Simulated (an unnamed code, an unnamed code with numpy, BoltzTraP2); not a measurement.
## PbO (invented, zincblende type): Seebeck coefficient, 300 K against p-type doping, fitted and tested on a withheld row

System: PbO (invented, zincblende type), 1 Pb and 1 O in the cell, space group F-43m. Cell as run: a = 4.005, b = 4.005, c = 4.005 Å, angles 60.0, 60.0, 60.0°, 2 atoms. From the study “Band extrema and thermoelectric coefficients of PbO (invented, zincblende type)”.

Method: DFT PBE, scalar-relativistic, plane waves, PAW (unnamed code). Settings shared by all rows: cutoff 420 eV. Semilocal functionals usually give gaps that are too small, and light masses that are too light along with them. Spin–orbit coupling is left out, which can shift and split bands of the heavier elements. The structure was built on a prototype and is not known to exist; its stability against other structures was not tested.

Boltzmann transport in rigid bands with a constant relaxation time, without phonon drag. Mean of the diagonal.

Results; the value marked ? is withheld:

```tsv
p-type doping (cm⁻³)	Seebeck coefficient, 300 K (μV/K)
1.000e17	866.0
1.000e18	671.2
3.000e18	?
1.000e19	473.3
3.000e19	379.5
1.000e20	278.8
3.000e20	192.4
1.000e21	112.8
```

What Seebeck coefficient, 300 K should the row at p-type doping = 3.000e18 cm⁻³ hold? Fit a suitable law to the other rows.

**Law.** For a non-degenerate semiconductor the Seebeck coefficient moves by (k/e) ln 10 = 198 μV/K for each decade of carriers, a straight line in log10 n. Only rows with |S| over 200 μV/K (a picked bound, near the onset of degeneracy) and past any maximum of |S| are used. In symbols, S = c0 + c1 log10 n, with Seebeck coefficient, 300 K in μV/K.

**Fit.** Least squares on 5 rows: the means are 18.6954 for log10 n and 533.76 for the value; the sums about the means are Sxx = 5.76362 and Sxy = -1130.46. So c1 = Sxy/Sxx = -196.137 and c0 = 533.76 − c1 × 18.6954 = 4200.63.

```tsv
p-type doping (cm⁻³)	log10 n	computed	fit	computed − fit
1.000e17	17	866.0	866.30	-0.30
1.000e18	18	671.2	670.16	1.04
1.000e19	19	473.3	474.03	-0.73
3.000e19	19.477	379.5	380.47	-0.97
1.000e20	20	278.8	277.89	0.91
```

The slope is -196 μV/K a decade, 99 % of the non-degenerate 198.

**Prediction.** At p-type doping = 3.000e18 cm⁻³, log10 n = 18.477, so the law predicts 576.61 μV/K. The computed value is 576.7 μV/K, 0.09 above the prediction (under 0.1 % of it). The row lies between fitted rows, so this is an interpolation. The miss is smaller than the rms residual of the fit, 0.83.

Wall times in the study that this comes from, which may hold more runs than are used here (unnamed code, PBE, PbO, 2 atoms, cutoff 420 eV), all on 2 threads of Arm Neoverse V2, shared host:

| run | k-mesh | dense mesh | runs | wall time |
| --- | --- | --- | --- | --- |
| SCF | 6×6×6 | – | 1 | 0.5 s |
| cell relaxation | 8×8×8 | – | 1 | 8.7 s |
| cell relaxation | 12×12×12 | – | 2 | 5.3 to 9.5 s each |
| SCF, dense-mesh levels and bands, from a saved state | 12×12×12 | 20×20×20 | 1 | 9.6 s |
| SCF and states at listed k-points, from a saved state | 12×12×12 | – | 1 | 6 s |

[Launcher and loader lines and one remark on files are left out of these logs.]

[Logs are printed without paths, hosts, clocks, repeated set-up lines and the standing remarks that a program may print on its own settings, such as how far it seeks lower states.]

[Hosts, paths, dates, database ids (printed as entryN), source tags and the programs' standing remarks are cut or masked in the printed files.]
